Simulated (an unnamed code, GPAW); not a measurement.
# A 9-layer slab of Cr(100): work function by functional and basis

Wanted: work functions and dipole of a 9-layer slab of Cr(100), with the cost of each level.

Calculated with GPAW 26.7.0 and the unnamed code; unnamed-code plane waves; slab in vacuum with a dipole correction, relaxation, in the first sound run; inputs show where later runs differ.

### Step 1. The starting structure

The cell holds 9 atoms: 9 Cr. Cell: a = 2.880 Å, b = 2.880 Å, c = 27.520 Å, α = 90.0°, β = 90.0°, γ = 90.0°. Vacuum lies along c.

### Step 2. Relaxing the atoms

Forces are removed first; all later runs use this geometry. The lowest 4 atoms are held at bulk positions and keep their forces.

input.yaml reads:

```yaml
crystal:
  lattice:
    - [2.88, 0.0, 0.0]
    - [0.0, 2.88, 0.0]
    - [0.0, 0.0, 27.52]
  atoms:
    - { symbol: Cr, position: [0.0, 0.0, 0.2906976744], spin: 2.0 }
    - { symbol: Cr, position: [0.5, 0.5, 0.3430232558], spin: -2.0 }
    - { symbol: Cr, position: [0.0, 0.0, 0.3953488372], spin: 2.0 }
    - { symbol: Cr, position: [0.5, 0.5, 0.4476744186], spin: -2.0 }
    - { symbol: Cr, position: [0.0, 0.0, 0.5], spin: 2.0 }
    - { symbol: Cr, position: [0.5, 0.5, 0.5523255814], spin: -2.0 }
    - { symbol: Cr, position: [0.0, 0.0, 0.6046511628], spin: 2.0 }
    - { symbol: Cr, position: [0.5, 0.5, 0.6569767442], spin: -2.0 }
    - { symbol: Cr, position: [0.0, 0.0, 0.7093023256], spin: 2.0 }
magnetization:
  spin_polarized: true
kpoints:
  mp_grid: { grid: [11, 11, 1] }
hamiltonian:
  xc: pbe
scf:
  occupations: { method: fermi_dirac, width: 0.1 }
efield:
  axis: 3
  dipole_correction: true
  ramp_width: 0.05
relax:
  f_tol: 0.02
  max_steps: 60
  constraints: [{ sites: [0, 1, 2, 3] }]
output:
  write_potential: true
  write_density: true
  volumetric_format: npy
```

Run with:

```
> dft run input.yaml --threads 4 --pin off --max-ram 8192MiB --backend cpu --events-out ev --progress --plain --runs-dir out
```

Numbers of over 12 decimals in the logs are rounded to 6 here.

Output:

```text
Engine: dft, aarch64-unknown-linux-gnu
Pseudopotentials: kind: paw
Pseudopotential: Cr, paw, valence charge 14, recommended cutoff 420 eV (normal), Cr.paw
Functional definition: PBE
  parameter kappa = 0.804
  parameter beta = 0.066725
  exchange = pbe_x(kappa = kappa, mu = beta*pi^2/3)
  correlation = pbe_c(beta = beta)
Crystal: 9 atoms, lattice volume = 228.262 Å³
Basis set: ecut = 420 eV, 4415 PW (Γ), exchange–correlation on 40×40×384 points (8 copies of the dense FFT grid, shifted against one another)
Bands: 87, of which v1, the nominal top of the filled ones, is band 63 counted from 1 (62 counted from 0)
Symmetry: 8 space group operations
k-points: 21 of 121
Non-local potential: Cr, projectors of the file, l = 0: 3, l = 1: 2, l = 2: 3, l = 3: 1
PAW form: soft (Blöchl's): semilocal exchange-correlation on the pseudo side does not see the compensation charge
PAW one-centre angular grid: Cr, 590 points (default); XC on 64 Gauss nodes
Initial density: superposition of atomic densities (neutral atoms: chi_scale 0, normalization atom)
Starting moments: Σ|m| = 18 μB on 9 of 9 sites
Initial wavefunctions: pseudopotential atomic-orbital guess
Functional: x = pbe(κ = 0.804, μ = 0.219515), c = pbe(β = 0.066725)
SCF iter   1: F=—  HF=-30414.370698 eV  |F-HF|=—  |Δ(HF+E_count)|=         —  Δρ=7.82e-2 (↑7.38e-2 ↓7.82e-2)  dr2=6.58e1  dr2_m=9.79e-1  M=2.509 μB ∫|m|=13.452 μB  β_m=1.00  ethr=3.10e-3  p=0.000 e·Å  D=9.99e-14 V/Å  ΔV_dip=-0.00 eV  dr2_dipole=1.71e-7  V_vac-E_F(+/−)=6.51/6.51 eV  ⟨swp⟩=8.1  Hψ=16740  notcnv=0
Mixer restart at iter 1: flushing history
efield: sawtooth ramp at fractional position 0.9750 (placed from the atoms, in the widest stretch of the axis that holds none; the zero of the levels goes with the place), width 0.0500; the density the first Hamiltonian is built on has a dipole p = 0.000 e·Å; the dipole correction subtracts the counter field D = 9.99e-14 V/Å, which shifts the + side's vacuum level by -0.00 eV against the − side's; the planar-averaged density in the ramp window peaks in size at 1.8e-6 e/Å³
preconditioner: auto → LDOS  [metal: Δε(μ)=0.013 eV  Ē_g=5.063 eV  σ=0.100 eV  W_gap=0.03  n_scr=64 (ndim 8)  ℏωp=18.1 eV  f_vac=0.465  D(μ)=4.58/eV (n_scr^D=16)]
spin=Collinear: LDOS preconditioning applied to the charge; magnetization (m = ρ↑ − ρ↓) channel mixes plain (no charge-response kernel on spin).
SCF iter   2: F=—  HF=-30397.455040 eV  |F-HF|=—  |Δ(HF+E_count)|=    1.69e1  Δρ=2.79e-2 (↑2.20e-2 ↓2.79e-2)  dr2=9.19e0  dr2_m=2.84e-1  M=2.748 μB ∫|m|=14.596 μB  β_m=0.34  ethr=3.10e-3  p=-0.000 e·Å  D=-6.77e-6 V/Å  ΔV_dip=0.00 eV  dr2_dipole=7.64e-10  V_vac-E_F(+/−)=5.16/5.16 eV  ⟨swp⟩=3.1  Hψ=9579  notcnv=0  defer=33
density mixer auto → msr1: a metal under ldos (density of states about μ 2.07 of a free-electron gas's, 64 screened modes)
SCF iter   3: F=—  HF=-30396.089957 eV  |F-HF|=—  |Δ(HF+E_count)|=    1.37e0  Δρ=1.80e-2 (↑1.55e-2 ↓1.80e-2)  dr2=6.08e-1  dr2_m=3.95e-1  M=2.958 μB ∫|m|=14.917 μB  β_m=0.58  ethr=3.10e-3  p=-0.000 e·Å  D=-6.44e-6 V/Å  ΔV_dip=0.00 eV  dr2_dipole=1.33e-9  V_vac-E_F(+/−)=4.35/4.35 eV  ⟨swp⟩=2.4  Hψ=6237  notcnv=0  defer=10
SCF iter   4: F=—  HF=-30396.289372 eV  |F-HF|=—  |Δ(HF+E_count)|=   1.99e-1  Δρ=6.82e-3 (↑6.82e-3 ↓6.64e-3)  dr2=3.42e-2  dr2_m=8.53e-2  M=3.308 μB ∫|m|=15.046 μB  β_m=0.79  ethr=4.83e-4  p=-0.000 e·Å  D=-4.65e-6 V/Å  ΔV_dip=0.00 eV  dr2_dipole=8.82e-9  V_vac-E_F(+/−)=3.94/3.94 eV  ⟨swp⟩=3.1  Hψ=6570  notcnv=0  defer=7
SCF iter   5: F=—  HF=-30396.643687 eV  |F-HF|=—  |Δ(HF+E_count)|=         —  Δρ=1.73e-2 (↑1.73e-2 ↓1.50e-2)  dr2=8.23e-2  dr2_m=5.27e-1  M=3.969 μB ∫|m|=15.823 μB  β_m=0.79  ethr=2.72e-5  p=0.000 e·Å  D=2.64e-7 V/Å  ΔV_dip=-0.00 eV  dr2_dipole=9.28e-9  V_vac-E_F(+/−)=3.79/3.79 eV  ⟨swp⟩=3.4  Hψ=8555  notcnv=0  defer=7
SCF iter   6: F=—  HF=-30396.556057 eV  |F-HF|=—  |Δ(HF+E_count)|=   8.76e-2  Δρ=2.90e-3 (↑2.90e-3 ↓2.51e-3)  dr2=3.57e-2  dr2_m=7.77e-3  M=4.021 μB ∫|m|=15.795 μB  β_m=0.82  ethr=2.72e-5  p=0.000 e·Å  D=2.29e-6 V/Å  ΔV_dip=-0.00 eV  dr2_dipole=3.12e-9  V_vac-E_F(+/−)=3.70/3.70 eV  ⟨swp⟩=2.8  Hψ=7732  notcnv=0  defer=7
SCF iter   7: F=—  HF=-30396.574588 eV  |F-HF|=—  |Δ(HF+E_count)|=   1.85e-2  Δρ=5.12e-3 (↑4.91e-3 ↓5.12e-3)  dr2=5.15e-2  dr2_m=3.84e-2  M=4.025 μB ∫|m|=15.670 μB  β_m=0.68  ethr=2.72e-5  p=0.000 e·Å  D=5.08e-8 V/Å  ΔV_dip=-0.00 eV  dr2_dipole=7.96e-10  V_vac-E_F(+/−)=3.72/3.72 eV  ⟨swp⟩=2.3  Hψ=7472  notcnv=0  defer=7  recentre
SCF iter   8: F=—  HF=-30396.553625 eV  |F-HF|=—  |Δ(HF+E_count)|=   2.10e-2  Δρ=1.56e-3 (↑1.56e-3 ↓1.54e-3)  dr2=1.71e-3  dr2_m=4.58e-3  M=4.024 μB ∫|m|=15.582 μB  β_m=0.84  ethr=2.72e-5  p=0.000 e·Å  D=3.16e-7 V/Å  ΔV_dip=-0.00 eV  dr2_dipole=5.14e-11  V_vac-E_F(+/−)=3.70/3.70 eV  ⟨swp⟩=2.7  Hψ=7774  notcnv=0  defer=8
SCF iter   9: F=—  HF=-30396.553000 eV  |F-HF|=—  |Δ(HF+E_count)|=   6.26e-4  Δρ=7.50e-4 (↑7.50e-4 ↓4.64e-4)  dr2=2.19e-3  dr2_m=2.73e-4  M=4.028 μB ∫|m|=15.489 μB  β_m=0.78  ethr=1.35e-6  p=0.000 e·Å  D=1.71e-7 V/Å  ΔV_dip=-0.00 eV  dr2_dipole=2.80e-10  V_vac-E_F(+/−)=3.68/3.68 eV  ⟨swp⟩=2.8  Hψ=7209  notcnv=0  defer=8
SCF iter  10: F=—  HF=-30396.552606 eV  |F-HF|=—  |Δ(HF+E_count)|=   3.93e-4  Δρ=5.82e-4 (↑5.82e-4 ↓4.35e-4)  dr2=7.70e-4  dr2_m=3.92e-4  M=4.034 μB ∫|m|=15.510 μB  β_m=0.62  ethr=1.35e-6  p=0.000 e·Å  D=1.27e-7 V/Å  ΔV_dip=-0.00 eV  dr2_dipole=1.30e-10  V_vac-E_F(+/−)=3.69/3.69 eV  ⟨swp⟩=2.1  Hψ=6356  notcnv=0  defer=8
SCF iter  11: F=—  HF=-30396.552436 eV  |F-HF|=—  |Δ(HF+E_count)|=   1.71e-4  Δρ=1.75e-4 (↑1.75e-4 ↓1.61e-4)  dr2=6.21e-5  dr2_m=4.29e-5  M=4.031 μB ∫|m|=15.523 μB  β_m=0.57  ethr=6.11e-7  p=0.000 e·Å  D=7.74e-8 V/Å  ΔV_dip=-0.00 eV  dr2_dipole=1.30e-12  V_vac-E_F(+/−)=3.69/3.69 eV  ⟨swp⟩=2.6  Hψ=6002  notcnv=0  defer=8
SCF iter  12: F=—  HF=-30396.552420 eV  |F-HF|=—  |Δ(HF+E_count)|=   1.58e-5  Δρ=5.24e-5 (↑5.24e-5 ↓4.72e-5)  dr2=3.71e-6  dr2_m=4.41e-6  M=4.030 μB ∫|m|=15.517 μB  β_m=0.62  ethr=4.93e-8  p=0.000 e·Å  D=3.24e-8 V/Å  ΔV_dip=-0.00 eV  dr2_dipole=3.11e-13  V_vac-E_F(+/−)=3.69/3.69 eV  ⟨swp⟩=2.7  Hψ=6413  notcnv=0  defer=8
SCF iter  13: F=-30396.552421 eV  HF=-30396.552422 eV  |F-HF|=1.72e-6  |Δ(HF+E_count)|=   2.43e-6  Δρ=2.01e-5 (↑2.01e-5 ↓8.21e-6)  dr2=2.18e-6  dr2_m=2.41e-7  M=4.030 μB ∫|m|=15.519 μB  ethr=2.94e-9  p=0.000 e·Å  D=1.18e-8 V/Å  ΔV_dip=-0.00 eV  dr2_dipole=2.85e-12  V_vac-E_F(+/−)=3.70/3.70 eV  ⟨swp⟩=8.9  Hψ=27206  notcnv=0
SCF 1 converged in 13 iterations: F = -30396.552421 eV  dr2 = 2.18e-6
[...]
preconditioner: auto → LDOS  [metal: Δε(μ)=0.015 eV  Ē_g=4.031 eV  σ=0.100 eV  W_gap=0.04  n_scr=14 (ndim 8)  ℏωp=18.1 eV  f_vac=0.474  D(μ)=4.61/eV (n_scr^D=16)]
spin=Collinear: LDOS preconditioning applied to the charge; magnetization (m = ρ↑ − ρ↓) channel mixes plain (no charge-response kernel on spin).
SCF iter   2: F=—  HF=-30396.577385 eV  |F-HF|=—  |Δ(HF+E_count)|=   2.47e-4  Δρ=4.16e-4 (↑4.14e-4 ↓4.16e-4)  dr2=1.23e-3  dr2_m=1.54e-4  M=3.964 μB ∫|m|=15.021 μB  β_m=0.39  ethr=2.54e-6  p=-0.001 e·Å  D=-5.47e-4 V/Å  ΔV_dip=0.02 eV  dr2_dipole=4.64e-4  V_vac-E_F(+/−)=3.71/3.70 eV  ⟨swp⟩=1.7  Hψ=4399  notcnv=0  defer=10
density mixer auto → msr1: a metal under ldos (density of states about μ 2.06 of a free-electron gas's, 64 screened modes)
SCF iter   3: F=—  HF=-30396.577097 eV  |F-HF|=—  |Δ(HF+E_count)|=   2.88e-4  Δρ=2.83e-4 (↑2.73e-4 ↓2.83e-4)  dr2=3.18e-4  dr2_m=1.30e-4  M=3.964 μB ∫|m|=15.015 μB  β_m=0.58  ethr=9.74e-7  p=-0.001 e·Å  D=-5.15e-4 V/Å  ΔV_dip=0.01 eV  dr2_dipole=1.70e-4  V_vac-E_F(+/−)=3.71/3.70 eV  ⟨swp⟩=2.0  Hψ=4733  notcnv=0  defer=10
SCF iter   4: F=—  HF=-30396.577292 eV  |F-HF|=—  |Δ(HF+E_count)|=   1.95e-4  Δρ=1.11e-4 (↑1.11e-4 ↓9.16e-5)  dr2=1.14e-5  dr2_m=1.69e-5  M=3.966 μB ∫|m|=15.025 μB  β_m=0.68  ethr=2.52e-7  p=-0.001 e·Å  D=-5.14e-4 V/Å  ΔV_dip=0.01 eV  dr2_dipole=1.74e-8  V_vac-E_F(+/−)=3.71/3.70 eV  ⟨swp⟩=2.0  Hψ=6109  notcnv=0  defer=10
SCF iter   5: F=—  HF=-30396.577310 eV  |F-HF|=—  |Δ(HF+E_count)|=   1.84e-5  Δρ=1.02e-4 (↑8.73e-5 ↓1.02e-4)  dr2=2.84e-5  dr2_m=1.54e-5  M=3.967 μB ∫|m|=15.032 μB  β_m=0.68  ethr=9.05e-9  p=-0.001 e·Å  D=-5.59e-4 V/Å  ΔV_dip=0.02 eV  dr2_dipole=8.17e-6  V_vac-E_F(+/−)=3.71/3.70 eV  ⟨swp⟩=3.0  Hψ=7684  notcnv=0  defer=10
SCF iter   6: F=—  HF=-30396.577313 eV  |F-HF|=—  |Δ(HF+E_count)|=   2.76e-6  Δρ=1.94e-5 (↑1.55e-5 ↓1.94e-5)  dr2=2.44e-6  dr2_m=2.72e-7  M=3.967 μB ∫|m|=15.033 μB  β_m=0.65  ethr=9.05e-9  p=-0.001 e·Å  D=-6.02e-4 V/Å  ΔV_dip=0.02 eV  dr2_dipole=6.68e-7  V_vac-E_F(+/−)=3.72/3.70 eV  ⟨swp⟩=2.1  Hψ=6512  notcnv=0  defer=10
SCF iter   7: F=—  HF=-30396.577314 eV  |F-HF|=—  |Δ(HF+E_count)|=   1.06e-6  Δρ=7.79e-6 (↑7.79e-6 ↓7.70e-6)  dr2=5.14e-7  dr2_m=1.09e-7  M=3.967 μB ∫|m|=15.035 μB  β_m=0.71  ethr=1.94e-9  p=-0.001 e·Å  D=-6.25e-4 V/Å  ΔV_dip=0.02 eV  dr2_dipole=2.16e-7  V_vac-E_F(+/−)=3.72/3.70 eV  ⟨swp⟩=2.2  Hψ=5107  notcnv=0  defer=10
SCF iter   8: F=—  HF=-30396.577314 eV  |F-HF|=—  |Δ(HF+E_count)|=   1.85e-7  Δρ=5.05e-6 (↑5.05e-6 ↓4.67e-6)  dr2=5.76e-8  dr2_m=4.09e-8  M=3.967 μB ∫|m|=15.035 μB  β_m=0.79  ethr=4.08e-10  p=-0.001 e·Å  D=-6.30e-4 V/Å  ΔV_dip=0.02 eV  dr2_dipole=4.52e-9  V_vac-E_F(+/−)=3.72/3.70 eV  ⟨swp⟩=2.5  Hψ=5510  notcnv=0  defer=10
SCF iter   9: F=—  HF=-30396.577314 eV  |F-HF|=—  |Δ(HF+E_count)|=   6.90e-8  Δρ=4.13e-6 (↑4.13e-6 ↓3.62e-6)  dr2=1.06e-7  dr2_m=9.39e-9  M=3.967 μB ∫|m|=15.035 μB  β_m=0.69  ethr=4.57e-11  p=-0.001 e·Å  D=-6.36e-4 V/Å  ΔV_dip=0.02 eV  dr2_dipole=2.14e-10  V_vac-E_F(+/−)=3.72/3.70 eV  ⟨swp⟩=3.4  Hψ=8564  notcnv=0  defer=10
SCF iter  10: F=-30396.577314 eV  HF=-30396.577314 eV  |F-HF|=3.35e-8  |Δ(HF+E_count)|=   1.37e-9  Δρ=2.13e-6 (↑2.13e-6 ↓1.62e-6)  dr2=3.53e-8  dr2_m=1.25e-9  M=3.967 μB ∫|m|=15.035 μB  ethr=4.57e-11  p=-0.001 e·Å  D=-6.36e-4 V/Å  ΔV_dip=0.02 eV  dr2_dipole=8.14e-10  V_vac-E_F(+/−)=3.72/3.70 eV  ⟨swp⟩=6.8  Hψ=21657  notcnv=0
SCF 5 converged in 10 iterations: F = -30396.577314 eV  dr2 = 3.53e-8
relax step   5: F+E_penalty+E_count = -30396.57731413 eV  Δ(F+E_penalty+E_count) = -4.266e-4 eV  max|allowed force component| = 1.305e-3 eV/Å  Δτ_max = 0.0058 Å  (10 SCF iters, accepted)
NSCF: frozen V_eff on 21 k-points
the band table was solved once a step of the walk had ended and its energy, with any forces and stress, was formed, with the checks that follow a solve (16079 applications of the Hamiltonian). They found nothing against the state; the energy, forces and stress were not computed again (output.eigenvalues in the input reference)
WARN: The output density's exchange-correlation potential varies sharply where the density is thin. Do not read a vacuum level from v_tot or v_xc, or from such a field of the output density. On a cell that repeats whose density bears no net charge and no dipole along the vacuum's axis use v_es (v_loc + v_h of the components); under efield.dipole_correction with no amplitude use v_es + v_field, which holds any externa [...]
SCF converged after 10 iterations
Magnetization: 3.9674 μB (64.9837 up, 61.0163 down)
Absolute magnetization: 15.0352 μB (∫|ρ↑−ρ↓|, with the PAW one-centre terms)
Spin contamination: 2.8317 ħ² per cell (⟨S²⟩ above its minimum at these occupations)
Per-site moments (μB) at R_I (Å): [(2.594726, 1.028838), (-1.505664, 1.028838), (1.180382, 1.028838), (-1.103048, 1.024447), (1.067010, 1.024447), (-1.084673, 1.022506), (1.185393, 1.022506), (-1.400097, 1.006788), (2.375119, 1.006788)]
Free energy (F): -30396.577314 eV
Harris-Foulkes:  -30396.577314 eV  (|F-HF|=3.35e-8)
Internal energy: -30396.414677 eV  (E = F + TS)
E sigma→0 (E₀):  -30396.495996 eV
Entropy (-TS):   -0.162637 eV (-18.071 meV/atom)
Fermi energy:    6.964880 eV
Dipole field:    D = -0.000600 V/Å  (p = -0.000757 e·Å, saw-weighted, corrected)
Work function:   Φ+ = 3.7158 eV   Φ− = 3.6993 eV
Levels:          The Fermi level and band energies are counted from a zero that moves with the ramp; work functions are not
--- Per-component energies (eV) ---
  E_band       = -2843.990370
  E_kinetic    = 3083.301267
  E_local      = -236844.664958  (includes V_loc(G=0)·N_el)
  E_nonlocal   = 719.433003
  E_hartree    = 116982.819933
  E_xc         = -1255.069854
  E_vxc        = -1600.641584  (∫ρ·V_xc dr)
  E_paw        = -10763.122338  (= ΣΔE_a)
  E_vpaw       = -2167.047258  (= ΣTr[D̂ρ^β])
  E_aug_tail   = 0.003294  (compensation charges beyond the density's cutoff)
  E_efield     = 0.000000  (sawtooth field / dipole correction)
  E_vefield    = -0.001659  (∫n·V_field dr)
  E_ewald      = 97680.884976
  E_smearing   = -0.162637  (= −TS)
  E_closure    = -0.000000  (closes the sum)
  Σ components = -30396.577314   (vs F -30396.577314, Δ=0.00e0)
--- Forces (eV/Å), atoms counted from 1 ---
  atom   1  Cr     0.00000000     0.00000000     0.41548743
  atom   2  Cr    -0.00000000     0.00000000    -0.44689169
  atom   3  Cr    -0.00000000     0.00000000     0.09218388
  atom   4  Cr     0.00000000     0.00000000    -0.06226091
  atom   5  Cr     0.00000000     0.00000000     0.00021692
  atom   6  Cr     0.00000000     0.00000000    -0.00078165
  atom   7  Cr    -0.00000000     0.00000000     0.00040235
  atom   8  Cr     0.00000000     0.00000000     0.00130527
  atom   9  Cr    -0.00000000     0.00000000     0.00030823
  max |Σ_I F_I| component: 3.02e-5 eV/Å
--- Band table (eV; the first three rows and the last of 42) ---
  k-point 0 ↑: bands = [... 59 lower, 6.1005, 6.1112, 6.1112, 6.1375, 6.3109, 6.3197, 6.5422, 6.8360, ... 20 higher]
  k-point 1 ↑: bands = [... 59 lower, 6.1021, 6.2201, 6.3016, 6.3622, 6.4493, 6.6105, 6.6617, 6.7752, ... 20 higher]
  k-point 2 ↑: bands = [... 59 lower, 6.0383, 6.0977, 6.2865, 6.4514, 6.6489, 6.6760, 6.7070, 6.7632, ... 20 higher]
  k-point 20 ↓: bands = [... 59 lower, 7.0101, 7.1720, 7.9940, 7.9979, 8.0896, 8.1417, 8.1554, 8.1726, ... 20 higher]
--- Relaxed structure (5 steps of the walk, 4 accepted, 0 SCFs on fresh bases) ---
  F+E_penalty+E_count = -30396.57731413 eV   max|allowed force component| = 1.305e-3 eV/Å
  atoms:
    - { symbol: Cr, position: [0.0, 0.0, 0.2906976744] }
    - { symbol: Cr, position: [0.5, 0.5, 0.3430232558] }
    - { symbol: Cr, position: [0.0, 0.0, 0.395349] }
    - { symbol: Cr, position: [0.5, 0.5, 0.4476744186] }
    - { symbol: Cr, position: [0, 0.0, 0.499327] }
    - { symbol: Cr, position: [0.5, 0.5, 0.551546] }
    - { symbol: Cr, position: [0, 0.0, 0.602900] }
    - { symbol: Cr, position: [0.5, 0.5, 0.656710] }
    - { symbol: Cr, position: [0, 0.0, 0.705594] }
```

Elapsed: 3 min, on 4 threads of Arm Neoverse V1, shared host; peak memory 1.1 GiB; 12 min of CPU time.

Step by step:

```tsv
step	energy less that of the first step (eV)	largest force component (eV/Å)
1	0.0000	0.4574
2	-0.0167	0.3216
3	-0.0245	0.0870
4	-0.0233	0.1805
5	-0.0249	0.0013
```

Relaxation step 4 was tried and not accepted.

Forces are held to the 8 operations that the run works with; a distortion that breaks them can't arise in this run.

The atoms that moved most (Å):

```tsv
atom	dx	dy	dz	length
Cr9	0.000	0.000	-0.102	0.102
Cr7	0.000	0.000	-0.048	0.048
Cr6	0.000	0.000	-0.021	0.021
Cr5	0.000	0.000	-0.019	0.019
Cr8	0.000	0.000	-0.007	0.007
```

Numbers from this step:

* free energy: -30396.5773 eV
* smearing term TS: 0.1626 eV
* total moment: 3.967 μB
* absolute magnetization: 15.04 μB
* symmetry operations: 8
* upper work function: 3.716 eV
* lower work function: 3.699 eV
* dipole along the normal: -7.57e-4 e·Å
* dipole field: -6.00e-4 V/Å
* vacuum level above: 10.68 eV
* vacuum level below: 10.66 eV

The electrostatic potential energy of an electron (with the applied field's), less the Fermi level, planar mean oscillates, so the rows of the table below give means over windows of 1.43 Å about each position, cut where the curve ends. Its maxima inside the range that stand out by 2 % of the span (Å: eV): 8.7: -8.24, 10.2: -8.34, 11.6: -8.24, 13.0: -8.58, 14.5: -8.31, 15.9: -8.70, 17.3: -7.67, 18.8: -9.88. Its minima: 8.0: -11.0, 9.5: -11.4, 10.9: -11.3, 12.3: -11.3, 13.8: -11.3, 15.2: -11.3, 16.6: -11.2, 18.1: -11.5, 19.4: -11.2.

Table of electrostatic potential energy of an electron (with the applied field's), less the Fermi level, planar mean by z; means over each step:

z (Å), electrostatic potential energy of an electron (with the applied field's), less the Fermi level, planar mean (eV) and a bar from the least value:
```
     0.71        3.7 ##############################
     2.15        3.7 ##############################
     3.58        3.7 ##############################
     5.01        3.6 ##############################
     6.44        2.2 ###########################
     7.87       -8.4 ###
     9.30       -9.9 
    10.73       -9.9 
    12.16       -9.9 
    13.59       -9.9 
    15.02       -9.9 
    16.45       -9.9 
    17.88       -9.9 
    19.31       -9.8 
    20.74        1.1 ########################
    22.17        3.6 ##############################
    23.60        3.7 ##############################
    25.03        3.7 ##############################
    26.46        3.7 ##############################
```

The valence density, planar mean (density) oscillates, so the rows of the table below give means over windows of 1.43 Å about each position, cut where the curve ends. Its maxima inside the range that stand out by 2 % of the span (Å: e/Å³): 8.0: 1.88, 9.5: 1.89, 10.9: 1.89, 12.3: 1.90, 13.8: 1.89, 15.2: 1.90, 16.6: 1.88, 18.1: 1.90, 19.4: 1.86. Its minima: 8.7: 0.521, 10.2: 0.515, 11.6: 0.516, 13.0: 0.534, 14.5: 0.519, 15.9: 0.546, 17.3: 0.476, 18.8: 0.630.

Table of valence density, planar mean by z; means over each step:

```tsv
z (Å)	density (e/Å³)	rho spin (e/Å³)
2.15	3.4e-6	2.9e-6
3.58	7.8e-5	6.0e-5
5.01	0.00175	0.00112
6.44	0.0396	0.0195
7.87	1.08	0.215
9.30	1.17	-0.107
10.73	1.18	0.0850
12.16	1.18	-0.0801
13.59	1.18	0.0781
15.02	1.18	-0.0789
16.45	1.18	0.0884
17.88	1.17	-0.103
19.31	1.17	0.184
20.74	0.0856	0.0311
22.17	0.00296	0.00167
23.60	1.3e-4	9.5e-5
25.03	5.9e-6	4.8e-6
```

Site moment by atom:

```tsv
atom	site moment (μB)
Cr1	2.59
Cr2	-1.51
Cr3	1.18
Cr4	-1.10
Cr5	1.07
Cr6	-1.08
Cr7	1.19
Cr8	-1.40
Cr9	2.38
```

The relaxation lowered the energy of the cell by 0.0249 eV.

(Continued in part 2 of 3.)

[Logs are printed without paths, hosts, clocks, repeated set-up lines and the standing remarks that a program may print on its own settings, such as how far it seeks lower states.]

[Hosts, paths, dates, database ids (printed as entryN), source tags and the programs' standing remarks are cut or masked in the printed files.]
